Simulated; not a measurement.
# CSeO (built on the sites of a database entry of CSO): Grüneisen parameters, part 2 of 2

Does CSeO (built on the sites of a database entry of CSO) expand much on heating, by its phonons?

DFT PBEsol, scalar-relativistic, plane waves, norm-conserving pseudopotentials.

So far, highest frequency on the path or at a solved wavevector (cm⁻¹): step 2 (response at finite wavevector) 2055.

The structure was built from a prototype and need not be the compound's stable phase.

### 4. Phonons at the other volume, volume ratio 0.97

The phonons are repeated at this volume on the same k and q meshes.

Input file input.yaml:

```yaml
crystal:
  lattice:
    - [3.2901147902, 1.8995486598, 2.0015033494]
    - [-3.2901147902, 1.8995486598, 2.0015033494]
    - [0.0, -3.7990973196, 2.0015033494]
  atoms:
    - { symbol: C, position: [0.8069907991, 0.8069907991, 0.8069907991] }
    - { symbol: Se, position: [0.5223018831, 0.5223018831, 0.5223018831] }
    - { symbol: O, position: [1.0009073179, 1.0009073179, 1.0009073179] }
kpoints:
  mp_grid: { grid: [6, 6, 6] }
hamiltonian:
  xc: pbesol
  pseudopotentials: { kind: nc }
scf:
  occupations: { method: fixed }
output:
  eigenvalues: true
phonons:
  method: dfpt
  dielectric: true
  rigid_motions: translations
  qmesh: [2, 2, 2]
  temperatures: { t_max: 1000, t_step: 50 }
  qpath:
    path:
      - [[0.0, 0.0, 0.0], [0.5, 0.0, 0.0], [0.5, -0.5, 0.5], [0.3517045, -0.6482955, 0.3517045]]
      - [[0.3517045, 0.3517045, 0.3517045], [0.0, 0.0, 0.0], [0.5, -0.5, 0.0]]
    npoints: 10
```

Run with:

```
> dft run input.yaml --threads 4 --pin off --max-ram 7168MiB --backend cpu --events-out ev --progress --plain --runs-dir out
```

Numbers of over 12 decimals in the logs are rounded to 6 here.

What it wrote:

```text
[...]
Crystal: 3 atoms, lattice volume = 75.053 Å³
Basis set: ecut = 1170.089609 eV, 6833 PW (Γ), exchange–correlation on 96×96×96 points (8 copies of the dense FFT grid, shifted against one another)
Bands: 17, of which v1, the nominal top of the filled ones, is band 13 counted from 1 (12 counted from 0)
Symmetry: 6 space group operations
k-points: 68 of 216 (irreducible under 2 space group operations, time reversal used)
[...]
SCF iter   1: F=—  HF=-3907.072405 eV  |F-HF|=—  |Δ(HF+E_count)|=         —  Δρ=6.29e-2  dr2=2.98e0  ethr=3.10e-3  ⟨swp⟩=5.0  Hψ=5852  notcnv=0  defer=136
[...]
SCF iter  10: F=-3906.103031 eV  HF=-3906.103031 eV  |F-HF|=1.36e-11  |Δ(HF+E_count)|=  6.93e-10  Δρ=2.91e-7  dr2=3.63e-11  ethr=1.00e-12  ⟨swp⟩=10.1  Hψ=9382  notcnv=0
SCF 1 converged in 10 iterations: F = -3906.103031 eV  dr2 = 3.63e-11
NSCF: frozen V_eff on 2 k-points
DFPT response loops at Γ: preconditioner auto → none (the input reference at scf.mixing.eps_inf says where Resta's filter doesn't serve); β = 0.50; Broyden in place of MSR1
── the response to a field inside a basis, on 6×6×6 k-points: an SCF that follows is theirs, and a resumed run solves both again ──
Bands: 14, of which v1, the nominal top of the filled ones, is band 13 counted from 1 (12 counted from 0)
k-points: 28 of 216 (time reversal used)
[...]
Eigensolver: Dense (28 Hₖ)
SCF iter   1: F=—  HF=-3906.097773 eV  |F-HF|=—  |Δ(HF+E_count)|=         —  Δρ=9.60e-5  dr2=5.69e-7  ethr=1.00e-1
[...]
SCF iter   3: F=-3906.097775 eV  HF=-3906.097775 eV  |F-HF|=1.79e-8  |Δ(HF+E_count)|=   5.38e-7  Δρ=3.91e-6  dr2=2.11e-8  ethr=5.48e-10
SCF 1 converged in 3 iterations: F = -3906.097775 eV  dr2 = 2.11e-8
[...]
SCF converged after 10 iterations
Free energy (F): -3906.103031 eV
[...]
Internal energy: -3906.103031 eV  (E = F + TS)
E sigma→0 (E₀):  -3906.103031 eV
Fermi energy:    0.537491 eV
[...]
--- Band table (eV; the first three rows and the last of 68) ---
  k-point 0: bands = [... 9 lower, -4.3787, -3.8702, 0.4054, 0.4054, 4.5908, 4.5908, 5.1847, 8.0896]
  k-point 1: bands = [... 9 lower, -4.3811, -4.0328, 0.2143, 0.4377, 4.6508, 4.7355, 5.7239, 8.0928]
  k-point 2: bands = [... 9 lower, -4.3858, -4.3184, -0.0995, 0.5037, 4.7751, 5.1018, 6.8125, 8.1464]
  k-point 67: bands = [... 9 lower, -4.6800, -4.6166, -0.3527, -0.3527, 5.5075, 5.5075, 6.8100, 9.2708]
--- Phonons (Γ-DFPT): 6 representative perturbations + reference, on 68 of 216 k-points (Σ response iterations 20) ---
  k mesh reduced under 2 symmetry operations, with k and −k counted as one. Each operation leaves every solved perturbation unchanged. A smaller set is not considered because the run solves the response to a homogeneous field
  ASR residual: 2.453e-4 → 0.000e0 eV/Å²; symmetrization residual: 2.732e-5 eV/Å²
  ASR residual per site (eV/Å²): 1.14e-4 1.86e-4 2.45e-4
  Γ frequencies (cm⁻¹): 0.00 0.00 0.00 65.27 65.27 448.05 448.05 656.68 1985.34
  ε∞ (high-frequency dielectric tensor):
        2.207981     0.000000    -0.000000
        0.000000     2.207981    -0.000000
       -0.000000    -0.000000     3.391989
  ε⁰ (static dielectric tensor: ions relaxed, cell fixed):
        2.376078     0.000000    -0.000000
        0.000000     2.376078     0.000000
       -0.000000     0.000000     3.635990
  ε⁰ − ε∞ (ionic part):
        0.168097     0.000000    -0.000000
        0.000000     0.168097     0.000000
       -0.000000     0.000000     0.244001
  softest optical mode at Γ: 65.27 cm⁻¹; the repairs (sum rule, projections) moved no ω² at Γ by more than (3.12 cm⁻¹)²
  Born effective charges Z* (e; rows j = field, columns β = displacement):
    site 0:
         0.02505   -0.00000    0.00000
        -0.00000    0.02505    0.00000
        -0.00000    0.00000    3.42493
    site 1:
         0.11707    0.00000   -0.00000
         0.00000    0.11707   -0.00000
        -0.00000   -0.00000   -0.67041
    site 2:
        -0.14212   -0.00000    0.00000
        -0.00000   -0.14212   -0.00000
         0.00000    0.00000   -2.75452
  Z* charge neutrality: 2.248e-3 e pre-enforcement
  solved inside a basis spanned on kpoints, on 6×6×6 k-points, its susceptibility summed on 10×10×10: ε∞ is read to err by 8.0e-3, Z* by 1.8e-2 e (field_mesh: kpoints solves on kpoints); Z* is corrected for what the basis lacks
  optical modes at Γ without the LO–TO term, one row a degenerate level:
      ω (cm⁻¹)  modes    IR ((D/Å)²/amu)
         65.27      2             0.0500
        448.05      2             0.0187
        656.68      1             0.0294
       1985.34      1            33.5743
  optical modes at Γ + LO–TO along q̂ = [1.0000, 0.0000, 0.0000]:
      ω (cm⁻¹)  modes    IR ((D/Å)²/amu)
         65.27      1             0.0250
         67.69      1             0.0250
        448.05      1             0.0093
        448.19      1             0.0094
        656.68      1             0.0294
       1985.34      1            33.5743
  optical modes at Γ + LO–TO along q̂ = [0.0000, 1.0000, 0.0000]:
      ω (cm⁻¹)  modes    IR ((D/Å)²/amu)
         65.27      1             0.0250
         67.69      1             0.0250
        448.05      1             0.0093
        448.19      1             0.0094
        656.68      1             0.0294
       1985.34      1            33.5743
  optical modes at Γ + LO–TO along q̂ = [0.0000, 0.0000, 1.0000]:
      ω (cm⁻¹)  modes    IR ((D/Å)²/amu)
         65.27      2             0.0500
        448.05      2             0.0187
        656.85      1             0.0252
       2054.97      1            33.5786
--- Phonons (arbitrary-q DFPT): 4 irreducible q on the 2×2×2 mesh ---
[...]
interpolated dispersion: 53 rows × 9 modes
[...]
```

Elapsed: 3.2 min, on 4 threads of Arm Neoverse V2, shared host; peak memory 1.7 GiB; 13 min of CPU time.

Numbers from this step:

```
sum-rule residual before enforcement                    : 2.45e-4 eV/Å²
miss of the charge sum rule                             : 0.002248 e
estimated error of the dielectric tensor                : 0.007956
estimated error of the Born charges                     : 0.01793 e
lowest frequency on the path                            : -12.70 cm⁻¹
highest optical mode at the zone centre (no LO-TO term) : 1985 cm⁻¹
lowest optical zone-centre mode                         : 65.27 cm⁻¹
mean high-frequency dielectric constant                 : 2.603
largest Born charge (third of the trace)                : 1.158 e
mean static dielectric constant                         : 2.796
top of the zone-centre spectrum with the field          : 2055 cm⁻¹
lowest mode on the q mesh (acoustic modes at Γ apart)   : 20.34 cm⁻¹
```

Frequencies (cm⁻¹) solved at each irreducible wavevector; negative means imaginary. Frequencies by wavevector, by row:

| q in reciprocal lattice units | star | mode 1 | mode 2 | mode 3 | mode 4 | mode 5 | mode 6 | mode 7 | mode 8 | mode 9 |
| --- | --- | --- | --- | --- | --- | --- | --- | --- | --- | --- |
| 0 0 0 | 1 | 0 | 0 | 0 | 65.3 | 65.3 | 448.1 | 448.1 | 656.7 | 1985 |
| 0 0 -0.5 | 3 | 25.1 | 30.1 | 40.9 | 52.9 | 55.6 | 444.3 | 454 | 660.5 | 2020 |
| 0 -0.5 -0.5 | 3 | 20.3 | 26.8 | 31.8 | 52.5 | 61.8 | 444.8 | 448 | 659 | 2010 |
| -0.5 -0.5 -0.5 | 1 | 26.4 | 26.4 | 41.7 | 41.7 | 58.2 | 452.1 | 452.1 | 660.3 | 1997 |

The highest optical mode at the zone centre (no LO-TO term) is 1985.3 cm⁻¹, -1.4 cm⁻¹ against the base run.

### 5. Relaxing at another volume, volume ratio 1.03

The volume is scaled by 1.03 and held, while shape and atoms relax as far as symmetry allows. The modes can then be followed against volume.

Input file input.yaml:

```yaml
crystal:
  lattice:
    - [3.3679123038, 1.9444650752, 2.0282541052]
    - [-3.3679123038, 1.9444650752, 2.0282541052]
    - [0.0, -3.8889301504, 2.0282541052]
  atoms:
    - { symbol: C, position: [0.8068918496, 0.8068918496, 0.8068918496] }
    - { symbol: Se, position: [0.5231643836, 0.5231643836, 0.5231643836] }
    - { symbol: O, position: [1.0001437669, 1.0001437669, 1.0001437669] }
kpoints:
  mp_grid: { grid: [6, 6, 6] }
hamiltonian:
  xc: pbesol
  pseudopotentials: { kind: nc }
scf:
  occupations: { method: fixed }
output:
  forces: true
  stress: true
  eigenvalues: true
relax:
  adjacent_minimum: "off"
  f_tol: 0.001
  max_steps: 60
  cell: { stress_tol: 0.01, fix: [volume] }
```

What it wrote:

```text
[...]
Crystal: 3 atoms, lattice volume = 79.696 Å³
Basis set: ecut = 1170.089609 eV, 7295 PW (Γ), exchange–correlation on 100×100×100 points (8 copies of the dense FFT grid, shifted against one another)
Bands: 17, of which v1, the nominal top of the filled ones, is band 13 counted from 1 (12 counted from 0)
Symmetry: 6 space group operations
[...]
--- Relaxed structure (7 steps of the walk, 7 accepted, 1 SCFs on fresh bases) ---
[...]
cell:  # Å, volume = 79.6956 Å³
    - [3.379139, 1.950947, 2.014799]
    - [-3.379139, 1.950947, 2.014799]
    - [-1.2263228930419898e-18, -3.901894, 2.014799]
  atoms:
    - { symbol: C, position: [0.806799, 0.806799, 0.806799] }
    - { symbol: Se, position: [0.523971, 0.523971, 0.523971] }
    - { symbol: O, position: [0.999430, 0.999430, 0.999430] }
[key lines of the parts left out:]
SCF converged after 8 iterations
Free energy (F): -3906.102841 eV
Fermi energy:    0.065674 eV
P = ⅓ Tr σ = -0.0578 GPa (-0.578 kbar)
```

The job ended after 28 s (4 threads; peak memory 0.58 GiB).

Relaxation path:

| step | energy less that of the first step (eV) | largest force component (eV/Å) | pressure (GPa) | volume (Å³) |
| --- | --- | --- | --- | --- |
| 1 | 0.0000 | 1.1414 | -1.70 | 79.70 |
| 2 | -0.0114 | 0.2090 | -0.43 | 79.70 |
| 3 | -0.0122 | 0.0424 | -0.06 | 79.70 |
| 4 | -0.0122 | 0.0078 | -0.06 | 79.70 |
| 5 | -0.0122 | 0.0160 | -0.06 | 79.70 |
| 6 | -0.0122 | 0.0011 | -0.06 | 79.70 |
| 7 | -0.0122 | 0.0001 | -0.06 | 79.70 |
| 8* | -0.0122 | 0.0001 | -0.06 | 79.70 |

Relaxation steps marked * repeat the geometry before them on a plane-wave basis chosen anew for their cell, so energy and pressure can jump there.

Forces are held to the 6 operations that the run works with; a distortion that breaks them can't arise in this run.

| conventional cell, symmetrised | before | after | change |
| --- | --- | --- | --- |
| a (Å) | 6.736 | 6.758 | +0.3 % |
| b (Å) | 6.736 | 6.758 | +0.3 % |
| c (Å) | 6.085 | 6.044 | -0.7 % |
| volume (Å³/atom) | 26.57 | 26.57 | +0.0 % |

The relaxed structure:

```cif
data_structure
_symmetry_space_group_name_H-M 'P 1'
_symmetry_Int_Tables_number 1
_cell_length_a 4.3914
_cell_length_b 4.3914
_cell_length_c 4.3914
_cell_angle_alpha 100.617
_cell_angle_beta 100.617
_cell_angle_gamma 100.617
_cell_volume 79.70
loop_
_atom_site_label
_atom_site_type_symbol
_atom_site_fract_x
_atom_site_fract_y
_atom_site_fract_z
_atom_site_occupancy
C1 C 0.80680 0.80680 0.80680 1
Se2 Se 0.52397 0.52397 0.52397 1
O3 O 0.99943 0.99943 0.99943 1
```

This step gave:

```yaml
pressure: -0.05782 GPa
gap_on_the_k_mesh: 4.135 eV
volume_per_atom: 26.57 Å³
direct_gap_on_mesh: 4.257 eV
```

The relaxation ends with a largest force component of 9.2e-5 eV/Å.

### 6. Phonons at the other volume, volume ratio 1.03

The phonons are repeated at this volume on the same k and q meshes.

Input file input.yaml:

```yaml
crystal:
  lattice:
    - [3.3791393209, 1.9509469965, 2.014798954]
    - [-3.3791393209, 1.9509469965, 2.014798954]
    - [0.0, -3.901893993, 2.014798954]
  atoms:
    - { symbol: C, position: [0.8067985936, 0.8067985936, 0.8067985936] }
    - { symbol: Se, position: [0.5239711246, 0.5239711246, 0.5239711246] }
    - { symbol: O, position: [0.9994302819, 0.9994302819, 0.9994302819] }
kpoints:
  mp_grid: { grid: [6, 6, 6] }
hamiltonian:
  xc: pbesol
  pseudopotentials: { kind: nc }
scf:
  occupations: { method: fixed }
output:
  eigenvalues: true
phonons:
  method: dfpt
  dielectric: true
  rigid_motions: translations
  qmesh: [2, 2, 2]
  temperatures: { t_max: 1000, t_step: 50 }
  qpath:
    path:
      - [[0.0, 0.0, 0.0], [0.5, 0.0, 0.0], [0.5, -0.5, 0.5], [0.34442143, -0.65557857, 0.34442143]]
      - [[0.34442143, 0.34442143, 0.34442143], [0.0, 0.0, 0.0], [0.5, -0.5, 0.0]]
    npoints: 10
```

What it wrote:

```text
[...]
Crystal: 3 atoms, lattice volume = 79.696 Å³
Basis set: ecut = 1170.089609 eV, 7247 PW (Γ), exchange–correlation on 100×100×100 points (8 copies of the dense FFT grid, shifted against one another)
Bands: 17, of which v1, the nominal top of the filled ones, is band 13 counted from 1 (12 counted from 0)
Symmetry: 6 space group operations
[...]
ω (cm⁻¹)  modes    IR ((D/Å)²/amu)
[...]
optical modes at Γ + LO–TO along q̂ = [0.0000, 0.0000, 1.0000]:
      ω (cm⁻¹)  modes    IR ((D/Å)²/amu)
         58.28      2             0.0418
        450.49      2             0.0121
        656.97      1             0.0282
       2054.79      1            32.2341
--- Phonons (arbitrary-q DFPT): 4 irreducible q on the 2×2×2 mesh ---
[...]
interpolated dispersion: 53 rows × 9 modes
[...]
[key lines of the parts left out:]
SCF converged after 10 iterations
Free energy (F): -3906.102841 eV
Fermi energy:    0.065676 eV
```

Wall time 3.7 min (4 threads); peak memory 1.8 GiB; 15 min of CPU time.

This step gave:

* sum-rule residual before enforcement: 5.67e-4 eV/Å²
* miss of the charge sum rule: 6.79e-5 e
* lowest frequency on the path: -15.19 cm⁻¹
* highest optical mode at the zone centre (no LO-TO term): 1988 cm⁻¹
* lowest optical zone-centre mode: 58.28 cm⁻¹
* mean high-frequency dielectric constant: 2.471
* largest Born charge (third of the trace): 1.131 e
* mean static dielectric constant: 2.654
* lowest mode on the q mesh (acoustic modes at Γ apart): 15.84 cm⁻¹

The highest optical mode at the zone centre (no LO-TO term) is 1988.1 cm⁻¹, +1.4 cm⁻¹ against the base run.

### 7. Grüneisen parameters

The Grüneisen parameter of a mode is minus the logarithmic change of its frequency with volume, −d ln ω / d ln V; weighted by heat capacity it gives the expansion.

Numbers from this step:

```
bulk modulus              : 1.9 GPa
gap deformation potential : 1.552 eV
```

Phonon branches along the path, in cm⁻¹:

| point | branch 1 | branch 2 | branch 3 | branch 4 | branch 5 | branch 6 | branch 7 | branch 8 | branch 9 |
| --- | --- | --- | --- | --- | --- | --- | --- | --- | --- |
| Γ | 0 | 0 | 0 | 62 | 62 | 449 | 449 | 657 | 2027 |
| halfway | 13 | 14 | 36 | 53 | 58 | 448 | 452 | 659 | 2024 |
| L | 24 | 27 | 37 | 50 | 52 | 446 | 455 | 660 | 2021 |
| halfway | 9 | 23 | 39 | 46 | 55 | 449 | 454 | 660 | 2008 |
| T | 24 | 24 | 37 | 37 | 55 | 453 | 453 | 660 | 1998 |
| halfway | 26 | 26 | 42 | 42 | 45 | 451 | 451 | 659 | 2002 |
| P0 | 27 | 28 | 28 | 51 | 51 | 448 | 448 | 659 | 2012 |
| jump to P2 | 27 | 28 | 28 | 51 | 51 | 448 | 448 | 659 | 2012 |
| halfway | 19 | 19 | 49 | 49 | 53 | 450 | 450 | 663 | 2032 |
| Γ | 0 | 0 | 0 | 62 | 62 | 449 | 449 | 657 | 2055 |
| halfway | -11 | 15 | 30 | 55 | 60 | 448 | 449 | 658 | 1998 |
| F | 18 | 25 | 29 | 48 | 58 | 446 | 449 | 659 | 2010 |

The same for volume x 0.97:

| point | branch 1 | branch 2 | branch 3 | branch 4 | branch 5 | branch 6 | branch 7 | branch 8 | branch 9 |
| --- | --- | --- | --- | --- | --- | --- | --- | --- | --- |
| Γ | 0 | 0 | 0 | 65 | 66 | 448 | 448 | 657 | 2026 |
| L | 25 | 30 | 41 | 53 | 56 | 444 | 454 | 660 | 2020 |
| T | 26 | 26 | 42 | 42 | 58 | 452 | 452 | 660 | 1997 |
| P0 | 29 | 31 | 31 | 54 | 54 | 447 | 447 | 659 | 2011 |
| P2 | 29 | 31 | 31 | 54 | 54 | 447 | 447 | 659 | 2011 |
| Γ | 0 | 0 | 0 | 65 | 65 | 448 | 448 | 657 | 2055 |
| F | 20 | 27 | 32 | 52 | 62 | 445 | 448 | 659 | 2010 |

The same for volume x 1.03:

| point | branch 1 | branch 2 | branch 3 | branch 4 | branch 5 | branch 6 | branch 7 | branch 8 | branch 9 |
| --- | --- | --- | --- | --- | --- | --- | --- | --- | --- |
| Γ | 0 | 0 | 0 | 58 | 59 | 450 | 450 | 657 | 2028 |
| L | 22 | 25 | 33 | 47 | 48 | 447 | 456 | 660 | 2022 |
| T | 21 | 21 | 33 | 33 | 52 | 454 | 454 | 660 | 2000 |
| P0 | 25 | 25 | 25 | 48 | 48 | 449 | 449 | 659 | 2012 |
| P2 | 25 | 25 | 25 | 48 | 48 | 449 | 449 | 659 | 2012 |
| Γ | 0 | 0 | 0 | 58 | 58 | 450 | 450 | 657 | 2055 |
| F | 16 | 23 | 27 | 45 | 55 | 447 | 450 | 659 | 2010 |

The first set of phonon branches as a text plot (rows in cm⁻¹; labels by their first letter):

```
   2012 |********************************************************
   1926 |
   1839 |
   1753 |
   1667 |
   1581 |
   1494 |
   1408 |
   1322 |
   1236 |
   1149 |
   1063 |
    977 |
    891 |
    804 |
    718 |
    632 |********************************************************
    545 |
    459 |********************************************************
    373 |
    287 |
    200 |
    114 |
     28 |********************************************************
         Γ         L           T    P|P             Γ           F
```

### 8. Summary of results

| Property | Result |
| --- | --- |
| bulk modulus | 1.9 GPa |
| gap deformation potential | 1.55 eV |

In words: No expansion is given, because modes are imaginary at one volume or more. Without the field, the highest optical mode at Γ goes from 1985 to 1988 cm⁻¹ as the cell grows, a Grüneisen parameter of -0.02. Branches are matched by rank, so values near crossings are rough. The q mesh stands for a supercell only 8.7 Å across, so branches between the solved wavevectors are rough. The program warns that the interpolation holds no quadrupole term, so branches close to Γ can be off in this crystal. The starting cell was built on a prototype and not taken from a measurement, so the phase need not exist.

[Logs are printed without paths, hosts, clocks, repeated set-up lines and the standing remarks that a program may print on its own settings, such as how far it seeks lower states.]

[Hosts, paths, dates, database ids (printed as entryN), source tags and the programs' standing remarks are cut or masked in the printed files.]
